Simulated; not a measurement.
# Dielectric response of MgSe (001) films, part 2 of 2

How well do thin rocksalt MgSe (001) films screen a perpendicular field?

Plane-wave DFT, PBE, built-in PAW (the session's first sound run).

So far. Step 14 (Relaxing in the field, 10 atoms, units 5, field -0.05 …): The dipole is -0.0567 e·Å, and the gap on the mesh 1.835 eV. Step 15 (Response with the atoms relaxed, 10 atoms, units 5): The induced dipole is that of a conductor 13.77 Å thick.

**16. Relaxation, 16 atoms, units 8**

This step: plane-wave DFT, PBE, built-in PAW.

System of this step: MgSe (001), 8 units. The cell holds 16 atoms: 8 Mg and 8 Se. Its edges and angles: a = 3.861 Å, b = 3.861 Å, c = 37.110 Å, α = 90.0°, β = 90.0°, γ = 90.0°. It derives from MgSe (rocksalt MgSe). Vacuum lies along c.

input.yaml

```yaml
crystal:
  lattice:
    - [3.86080303, 0.0, 0.0]
    - [0.0, 3.86080303, 0.0]
    - [0.0, 0.0, 37.11]
  atoms:
    - { symbol: Mg, position: [0.5, 0.5, 0.2425222312] }
    - { symbol: Se, position: [0.0, 0.0, 0.2425222312] }
    - { symbol: Mg, position: [0.0, 0.0, 0.316087308] }
    - { symbol: Se, position: [0.5, 0.5, 0.316087308] }
    - { symbol: Mg, position: [0.5, 0.5, 0.3896523848] }
    - { symbol: Se, position: [0.0, 0.0, 0.3896523848] }
    - { symbol: Mg, position: [0.0, 0.0, 0.4632174616] }
    - { symbol: Se, position: [0.5, 0.5, 0.4632174616] }
    - { symbol: Mg, position: [0.5, 0.5, 0.5367825384] }
    - { symbol: Se, position: [0.0, 0.0, 0.5367825384] }
    - { symbol: Mg, position: [0.0, 0.0, 0.6103476152] }
    - { symbol: Se, position: [0.5, 0.5, 0.6103476152] }
    - { symbol: Mg, position: [0.5, 0.5, 0.683912692] }
    - { symbol: Se, position: [0.0, 0.0, 0.683912692] }
    - { symbol: Mg, position: [0.0, 0.0, 0.7574777688] }
    - { symbol: Se, position: [0.5, 0.5, 0.7574777688] }
kpoints:
  mp_grid: { grid: [8, 8, 1] }
hamiltonian:
  xc: pbe
scf:
  occupations: { method: fixed }
  convergence: { dr2_threshold: 1.0e-09 }
efield:
  axis: 3
  dipole_correction: true
  ramp_position: 0.97
  ramp_width: 0.06
relax:
  f_tol: 0.003
  max_steps: 100
output:
  eigenvalues: true
  dos: { projected: true, e_range: [-7, 7] }
  write_potential: true
  write_density: true
  volumetric_format: npy
checkpoint:
  write: rel8.run
  compress: false
  write_wavefunctions: false
```

Started as:

```
dft run input.yaml --threads 4 --pin off --max-ram 8192MiB --backend cpu --events-out ev --progress --plain --runs-dir out
```

The job ended after 3.9 min (4 threads of Arm Neoverse V1, shared host; peak memory 1.9 GiB; 15 min of CPU time).

The steps of the relaxation:

```
step  energy less that of the first step (eV)  largest force component (eV/Å)
   1                                   0.0000                          0.5775
   2                                  -0.1485                          0.1929
   3                                  -0.1714                          0.0520
   4                                  -0.1748                          0.0047
   5                                  -0.1749                          0.0010
```

Forces are held to the 8 operations that the run works with; a distortion that breaks them can't arise in this run.

The atoms that moved most (Å):

| atom | dx | dy | dz | length |
| --- | --- | --- | --- | --- |
| Se16 | 0.000 | 0.000 | 0.241 | 0.241 |
| Se2 | 0.000 | 0.000 | -0.241 | 0.241 |
| Mg3 | 0.000 | 0.000 | -0.199 | 0.199 |
| Mg13 | 0.000 | 0.000 | 0.199 | 0.199 |
| Se12 | 0.000 | 0.000 | 0.077 | 0.077 |
| Se6 | 0.000 | 0.000 | -0.077 | 0.077 |
| Se14 | 0.000 | 0.000 | 0.056 | 0.056 |
| Se4 | 0.000 | 0.000 | -0.056 | 0.056 |

Final coordinates:

```cif
data_structure
_symmetry_space_group_name_H-M 'P 1'
_symmetry_Int_Tables_number 1
_cell_length_a 3.8608
_cell_length_b 3.8608
_cell_length_c 37.1100
_cell_angle_alpha 90.000
_cell_angle_beta 90.000
_cell_angle_gamma 90.000
_cell_volume 553.15
loop_
_atom_site_label
_atom_site_type_symbol
_atom_site_fract_x
_atom_site_fract_y
_atom_site_fract_z
_atom_site_occupancy
Mg1 Mg 0.50000 0.50000 0.24348 1
Se2 Se 0.00000 0.00000 0.23602 1
Mg3 Mg 0.00000 0.00000 0.31074 1
Se4 Se 0.50000 0.50000 0.31457 1
Mg5 Mg 0.50000 0.50000 0.38919 1
Se6 Se 0.00000 0.00000 0.38757 1
Mg7 Mg 0.00000 0.00000 0.46208 1
Se8 Se 0.50000 0.50000 0.46302 1
Mg9 Mg 0.50000 0.50000 0.53792 1
Se10 Se 0.00000 0.00000 0.53698 1
Mg11 Mg 0.00000 0.00000 0.61081 1
Se12 Se 0.50000 0.50000 0.61243 1
Mg13 Mg 0.50000 0.50000 0.68926 1
Se14 Se 0.00000 0.00000 0.68543 1
Mg15 Mg 0.00000 0.00000 0.75652 1
Se16 Se 0.50000 0.50000 0.76398 1
```

Running mean over 2.73 Å of the planar mean; the ramp of the sawtooth is left out. Electron's electrostatic potential energy less the highest filled level against z:

| z (Å) | electron's electrostatic potential energy less the highest filled level (eV) |
| --- | --- |
| 4 | 5.28 |
| 5 | 5.27 |
| 6 | 5.16 |
| 7 | 3.63 |
| 8 | -1.03 |
| 9 | -2.71 |
| 10 | -3.05 |
| 11 | -2.85 |
| 12 | -2.68 |
| 13 | -2.18 |
| 14 | -2.59 |
| 15 | -2.64 |
| 16 | -2.65 |
| 17 | -2.70 |
| 18 | -2.55 |
| 19 | -2.51 |
| 20 | -2.69 |
| 21 | -2.64 |
| 22 | -2.63 |
| 23 | -2.61 |
| 24 | -2.19 |
| 25 | -2.64 |
| 26 | -2.85 |
| 27 | -3.13 |
| 28 | -2.74 |
| 29 | -1.44 |
| 30 | 3.25 |
| 31 | 5.12 |
| 32 | 5.27 |
| 33 | 5.28 |

The relaxation took 5 steps and lowered the energy by 0.17 eV; the largest force on the free atoms ends at 0.0010 eV/Å.

The gap is 1.84 eV, with the valence edge 5.28 eV and the conduction edge 3.44 eV under the upper vacuum level.

**17. Single point, 16 atoms, units 8, field 0.1 V/Å**

input.yaml

```yaml
crystal:
  lattice:
    - [3.86080303, 0.0, 0.0]
    - [0.0, 3.86080303, 0.0]
    - [0.0, 0.0, 37.11]
  atoms:
    - { symbol: Mg, position: [0.5, 0.5, 0.2434836532] }
    - { symbol: Se, position: [0.0, 0.0, 0.2360227429] }
    - { symbol: Mg, position: [0.0, 0.0, 0.3107377304] }
    - { symbol: Se, position: [0.5, 0.5, 0.3145662343] }
    - { symbol: Mg, position: [0.5, 0.5, 0.3891918608] }
    - { symbol: Se, position: [0.0, 0.0, 0.3875678988] }
    - { symbol: Mg, position: [0.0, 0.0, 0.462075009] }
    - { symbol: Se, position: [0.5, 0.5, 0.4630216966] }
    - { symbol: Mg, position: [0.5, 0.5, 0.5379249879] }
    - { symbol: Se, position: [0.0, 0.0, 0.536978309] }
    - { symbol: Mg, position: [0.0, 0.0, 0.610808137] }
    - { symbol: Se, position: [0.5, 0.5, 0.6124321043] }
    - { symbol: Mg, position: [0.5, 0.5, 0.689262266] }
    - { symbol: Se, position: [0.0, 0.0, 0.6854337669] }
    - { symbol: Mg, position: [0.0, 0.0, 0.7565163457] }
    - { symbol: Se, position: [0.5, 0.5, 0.7639772573] }
kpoints:
  mp_grid: { grid: [8, 8, 1] }
hamiltonian:
  xc: pbe
scf:
  occupations: { method: fixed }
  convergence: { dr2_threshold: 1.0e-10 }
efield:
  axis: 3
  dipole_correction: true
  ramp_position: 0.97
  ramp_width: 0.06
  amplitude: 0.1
output:
  write_potential: true
  write_density: true
  volumetric_format: npy
```

Elapsed: 64 s, on 4 threads; peak memory 2.1 GiB.

The dipole is 0.160 e·Å, and the gap on the mesh 1.711 eV.

**18. Single point, 16 atoms, units 8, field -0.1 V/Å**

Edit input.yaml of step 17 so:

```diff
@@ -34,3 +34,3 @@
   ramp_width: 0.06
-  amplitude: 0.1
+  amplitude: -0.1
 output:
```

It took 64 s on 4 threads; peak memory 2.1 GiB.

The dipole is -0.160 e·Å, and the gap on the mesh 1.711 eV.

**19. Response with the atoms held, 16 atoms, units 8**

This step: plane-wave DFT, PBE, built-in PAW; response to a field along the normal, atoms held.

Local field over the applied field, running mean. From the potentials at -0.1 and 0.1 V/Å; running mean over 2.73 Å, taken twice. Table of local field over applied field by z:

| z (Å) | local field over applied field |
| --- | --- |
| 4 | 0.995 |
| 5 | 0.966 |
| 6 | 0.856 |
| 7 | 0.637 |
| 8 | 0.376 |
| 9 | 0.200 |
| 10 | 0.141 |
| 11 | 0.143 |
| 12 | 0.150 |
| 13 | 0.151 |
| 14 | 0.150 |
| 15 | 0.149 |
| 16 | 0.150 |
| 17 | 0.151 |
| 18 | 0.151 |
| 19 | 0.151 |
| 20 | 0.151 |
| 21 | 0.150 |
| 22 | 0.149 |
| 23 | 0.150 |
| 24 | 0.151 |
| 25 | 0.150 |
| 26 | 0.144 |
| 27 | 0.139 |
| 28 | 0.189 |
| 29 | 0.351 |
| 30 | 0.608 |
| 31 | 0.837 |
| 32 | 0.959 |

The induced dipole is that of a conductor 19.36 Å thick.

**20. Field on, atoms free, 16 atoms, units 8, field 0.05 V/Å**

This step: plane-wave DFT, PBE, built-in PAW.

Edit input.yaml of step 18 so:

```diff
@@ -34,3 +34,6 @@
   ramp_width: 0.06
-  amplitude: -0.1
+  amplitude: 0.05
+relax:
+  f_tol: 0.0006
+  max_steps: 70
 output:
```

Wall time 2.3 min (4 threads); peak memory 1.8 GiB; 9.2 min of CPU time.

The relaxation took 4 steps and lowered the energy by 2.4e-4 eV; the largest force on the free atoms ends at 2.1e-4 eV/Å.

The dipole is 0.0892 e·Å, and the gap on the mesh 1.827 eV.

**21. Relaxing in the field, 16 atoms, units 8, field -0.05 V/Å**

Edit input.yaml of step 20 so:

```diff
@@ -34,3 +34,3 @@
   ramp_width: 0.06
-  amplitude: 0.05
+  amplitude: -0.05
 relax:
```

It took 2.3 min on 4 threads; peak memory 1.8 GiB; 9.2 min of CPU time.

The relaxation took 4 steps and lowered the energy by 2.4e-4 eV; the largest force on the free atoms ends at 2.1e-4 eV/Å.

The dipole is -0.0892 e·Å, and the gap on the mesh 1.827 eV.

**22. Response with the atoms relaxed, 16 atoms, units 8**

This step: plane-wave DFT, PBE, built-in PAW; response to a field along the normal, atoms relaxed.

Local field over the applied field, running mean. From the potentials at -0.05 and 0.05 V/Å; running mean over 2.73 Å, taken twice. Local field over applied field against z:

```csv
z (Å),local field over applied field
4,0.994
5,0.957
6,0.835
7,0.606
8,0.350
9,0.132
10,0.0284
11,-0.0103
12,0.0358
13,0.0584
14,0.0770
15,0.0460
16,0.0374
17,0.0365
18,0.0515
19,0.0516
20,0.0390
21,0.0367
22,0.0440
23,0.0757
24,0.0590
25,0.0414
26,-0.0146
27,0.0255
28,0.112
29,0.329
30,0.575
31,0.818
32,0.946
```

The induced dipole is that of a conductor 21.65 Å thick.

**23. Electronic ε from the series**

This step: plane-wave DFT, PBE, built-in PAW; permittivity from the thickness series, atoms held.

Each added layer adds t(1 − 1/ε) to the dipole term, so the slope against thickness gives ε without a choice of where the film ends.

Numbers from this step:

```yaml
slope: 0.8450
intercept_of_the_fit: 2.801 Å
eps_of_the_interior: 6.452
```

The equivalent conductor thickness by distance between the outer atoms:

| distance between the outer atoms (Å) | equivalent conductor thickness (Å) |
| --- | --- |
| 5.69 | 7.62 |
| 11.28 | 12.3 |
| 19.59 | 19.4 |

By hand, from the thinnest and the thickest film: slope = (19.364 − 7.623) / (19.592 − 5.694) = 0.845, so ε = 1/(1 − 0.845) = 6.44.

**24. Static ε from the series**

This step: plane-wave DFT, PBE, built-in PAW; permittivity from the thickness series, atoms relaxed.

The same fit for the relaxed films. The nearer its slope lies to 1, the more ε hangs on small errors.

This step gave:

```
slope                : 0.9405
intercept of the fit : 3.200 Å
ε of the interior    : 16.80
```

Table of equivalent conductor thickness by distance between the outer atoms:

| distance between the outer atoms (Å) | equivalent conductor thickness (Å) |
| --- | --- |
| 5.70 | 8.58 |
| 11.28 | 13.8 |
| 19.60 | 21.6 |

By hand, from the thinnest and the thickest film: slope = (21.649 − 8.582) / (19.598 − 5.695) = 0.940, so ε = 1/(1 − 0.940) = 16.6. One nm of such a film has the capacitance of 3.9/16.6 = 0.23 nm of SiO₂ (its equivalent oxide thickness).

**25. The bulk crystal**

This step: plane-wave DFT, PBE, built-in PAW.

System of this step: rocksalt MgSe. It takes space group Fm-3m (No. 225, cubic). The conventional cell has a = 5.460 Å, b = 5.460 Å, c = 5.460 Å, α = 90.00°, β = 90.00°, γ = 90.00°. Mg has 6 Se at 2.73 Å nearest. Nearest to Se lie 6 Mg at 2.73 Å. Farther neighbours and most contacts between anions are not listed.

Band edges are better read in the bulk than in a thin slab, where confinement and surface states shift them. The bulk run gives them against its mean potential.

input.yaml

```yaml
crystal:
  lattice:
    - [0.0, 2.73, 2.73]
    - [2.73, 0.0, 2.73]
    - [2.73, 2.73, 0.0]
  atoms:
    - { symbol: Mg, position: [0.0, 0.0, 0.0] }
    - { symbol: Se, position: [0.5, 0.5, 0.5] }
kpoints:
  mp_grid: { grid: [10, 10, 10] }
  band_path: { path: [VBM, CBM], npoints: 1 }
hamiltonian:
  xc: pbe
scf:
  occupations: { method: fixed }
  convergence: { dr2_threshold: 1.0e-09 }
output:
  eigenvalues: true
checkpoint:
  write: bulk.run
  compress: false
  write_wavefunctions: false
```

Run time: 1.9 s. Hardware: 4 threads; peak memory 0.3 GiB; 5.2 s of CPU time.

Numbers from this step:

```
gap on the k-mesh                  : 1.817 eV
gap along the path                 : 1.817 eV
smallest direct gap along the path : 2.574 eV
gap, the smaller of path and mesh  : 1.817 eV
```

The gap is 1.82 eV.

**26. Band edges against the vacuum, levels PBE**

This step: plane-wave DFT, PBE, built-in PAW; band edges against the vacuum, bulk levels by PBE.

System of this step: MgSe (001), 8 units. The cell holds 16 atoms: 8 Mg and 8 Se. Its edges and angles: a = 3.861 Å, b = 3.861 Å, c = 37.110 Å, α = 90.0°, β = 90.0°, γ = 90.0°. It derives from MgSe (rocksalt MgSe). Vacuum lies along c.

The averaged potential in the middle of the thickest slab ties the bulk's levels to the vacuum level.

align.yaml

```yaml
surface:
  bulk: { run: bulk.run }
  slab: { run: rel8.run, axis: 3 }
  face: plus
  period: 2.73
```

Started as:

```
dft align-bands align.yaml -- --threads 4 --pin off
```

Elapsed: 0.07 s, on 4 threads.

This step gave:

```yaml
ionisation_energy: 5.038 eV
electron_affinity: 3.222 eV
slab_level_shift: -0.2439 eV
```

Check by hand: ionisation energy less affinity, 5.04 − (3.22) = 1.82 eV, is the bulk gap at this level.

The program warns that the averaged potential varies by 0.29 eV in the slab's middle, which these edges carry as an error.

**27. The bulk with HSE06**

This step: plane-wave DFT, HSE06, built-in PAW.

System of this step: rocksalt MgSe. The structure is cubic, space group Fm-3m (No. 225). The conventional cell has a = 5.460 Å, b = 5.460 Å, c = 5.460 Å, α = 90.00°, β = 90.00°, γ = 90.00°. Mg has 6 Se at 2.73 Å nearest. Nearest to Se lie 6 Mg at 2.73 Å. Farther neighbours and most contacts between anions are not listed.

A hybrid functional removes part of the gap error, and is affordable in the small bulk cell.

input.yaml, the sections that differ from step 25:

```yaml
kpoints:
  mp_grid: { grid: [6, 6, 6] }
hamiltonian:
  xc: hse06
scf:
  occupations: { method: fixed }
  convergence: { dr2_threshold: 1.0e-08 }
checkpoint:
  write: bulk-hse.run
  compress: false
  write_wavefunctions: false
# crystal, output: as in step 25
```

Started as:

```
dft run input.yaml --threads 4 --pin off --max-ram 8192MiB --backend cpu --events-out ev --progress --plain --runs-dir out
```

Elapsed: 6.1 s, on 4 threads; peak memory 1.3 GiB; 20 s of CPU time.

Numbers from this step:

```
gap on the k-mesh : 2.669 eV
```

The gap is 2.67 eV.

**28. Band edges against the vacuum, levels HSE06**

This step: plane-wave DFT, PBE, built-in PAW; band edges against the vacuum, bulk levels by HSE06.

System of this step: MgSe (001), 8 units. The cell holds 16 atoms: 8 Mg and 8 Se. Cell: a = 3.861 Å, b = 3.861 Å, c = 37.110 Å, α = 90.0°, β = 90.0°, γ = 90.0°. It derives from MgSe (rocksalt MgSe). Vacuum lies along c.

The same line-up with the hybrid's levels.

align.yaml

```yaml
surface:
  bulk: { run: bulk.run, levels_from: { run: bulk-hse.run } }
  slab: { run: rel8.run, axis: 3 }
  face: plus
  period: 2.73
```

Started as:

```
dft align-bands align.yaml -- --threads 4 --pin off
```

The job ended after 0.09 s (4 threads).

Numbers from this step:

```yaml
ionisation_energy: 5.614 eV
electron_affinity: 2.945 eV
```

Check by hand: ionisation energy less affinity, 5.61 − (2.94) = 2.67 eV, is the bulk gap at this level.

The program warns that the averaged potential varies by 0.29 eV in the slab's middle, which these edges carry as an error.

**29. The same run with other settings**

This step: plane-wave DFT, PBE, built-in PAW.

System of this step: MgSe (001), 3 units. The cell holds 6 atoms: 3 Mg and 3 Se. Cell: a = 3.861 Å, b = 3.861 Å, c = 23.460 Å, α = 90.0°, β = 90.0°, γ = 90.0°. It derives from MgSe (rocksalt MgSe). Vacuum lies along c.

A run with a changed input: it repeats the earlier run at 0.1 V/Å, 3 units with accuracy to high, scf.occupations.method from fixed to cold, scf.occupations.width to 0.005 and basis.ecutrho_ratio to 12.

input.yaml

```yaml
crystal:
  lattice:
    - [3.86080303, 0.0, 0.0]
    - [0.0, 3.86080303, 0.0]
    - [0.0, 0.0, 23.46]
  atoms:
    - { symbol: Mg, position: [0.5, 0.5, 0.3875931152] }
    - { symbol: Se, position: [0.0, 0.0, 0.3786343101] }
    - { symbol: Mg, position: [0.0, 0.0, 0.5000000116] }
    - { symbol: Se, position: [0.5, 0.5, 0.4999999863] }
    - { symbol: Mg, position: [0.5, 0.5, 0.6124069159] }
    - { symbol: Se, position: [0.0, 0.0, 0.6213656609] }
kpoints:
  mp_grid: { grid: [8, 8, 1] }
hamiltonian:
  xc: pbe
scf:
  occupations: { method: cold, width: 0.005 }
  convergence: { dr2_threshold: 1.0e-10 }
efield:
  axis: 3
  dipole_correction: true
  ramp_position: 0.9581
  ramp_width: 0.0838
  amplitude: 0.1
output:
  write_potential: true
  write_density: true
  volumetric_format: npy
accuracy: high
basis:
  ecutrho_ratio: 12
```

Started as:

```
dft run input.yaml --threads 4 --pin off --max-ram 8192MiB --backend cpu --events-out ev --progress --plain --runs-dir out
```

The job ended after 11 s (4 threads; peak memory 1.3 GiB; 42 s of CPU time).

This step gave:

```yaml
gap_on_the_k_mesh: 1.868 eV
dipole_along_the_normal: 0.06279 e·Å
```

```csv
quantity,this run,earlier run,difference
dipole along the normal (e·Å),0.06279,0.06279,-1.8e-6
gap on the k-mesh (eV),1.868,1.868,3.4e-5
```

Nothing in the table moves by 0.01 in its unit (for the dipole 0.5 % and 5e-5 e·Å). The run took 11 SCF cycles against 12.

**30. The same run with other settings**

Another changed input: it repeats the earlier run at 0.1 V/Å, 3 units with scf.occupations.method from fixed to fermi_dirac and scf.occupations.width to 0.005.

Edit input.yaml of step 29 so:

```diff
@@ -17,3 +17,3 @@
 scf:
-  occupations: { method: cold, width: 0.005 }
+  occupations: { method: fermi_dirac, width: 0.005 }
   convergence: { dr2_threshold: 1.0e-10 }
@@ -29,4 +29 @@
   volumetric_format: npy
-accuracy: high
-basis:
-  ecutrho_ratio: 12
```

Wall time 9.7 s (4 threads); peak memory 0.78 GiB; 38 s of CPU time.

| quantity | this run | earlier run | difference |
| --- | --- | --- | --- |
| dipole along the normal (e·Å) | 0.06279 | 0.06279 | 3.9e-8 |
| gap on the k-mesh (eV) | 1.868 | 1.868 | 1.6e-7 |

Nothing in the table moves by 0.01 in its unit (for the dipole 0.5 % and 5e-5 e·Å). The run took 11 SCF cycles against 12.

**31. Results**

* electronic ε from the thickness series: 6.45
* static ε from the thickness series: 16.8
* local electronic ε, middle of 8 units: 6.63
* ionisation energy, levels by PBE: 5.04 eV
* electron affinity, levels by PBE: 3.22 eV
* ionisation energy, levels by HSE06: 5.61 eV
* electron affinity, levels by HSE06: 2.94 eV

In words: The films give an electronic ε of 6.45 and a static ε of 16.8. The slope of the series and the field inside the thickest film give 6.45 and 6.63, in agreement. Ions raise ε from 6.45 to 16.8. HSE06 levels deepen the valence edge by 0.58 eV on the same PBE surface dipole. The alignment warns that the averaged potential still varies by 0.29 eV in the slab's middle, which the band edges carry as an error. The in-plane lattice constants are held at typed bulk values. Semilocal functionals tend to overestimate the electronic ε a little.

[Logs are printed without paths, hosts, clocks, repeated set-up lines and the standing remarks that a program may print on its own settings, such as how far it seeks lower states.]

[Hosts, paths, dates, database ids (printed as entryN), source tags and the programs' standing remarks are cut or masked in the printed files.]

[Maps of the electrostatic potential energy from the program leave out the sawtooth potential of an applied field or a dipole correction, so their vacuum need not be flat; planar profiles and work functions include it.]
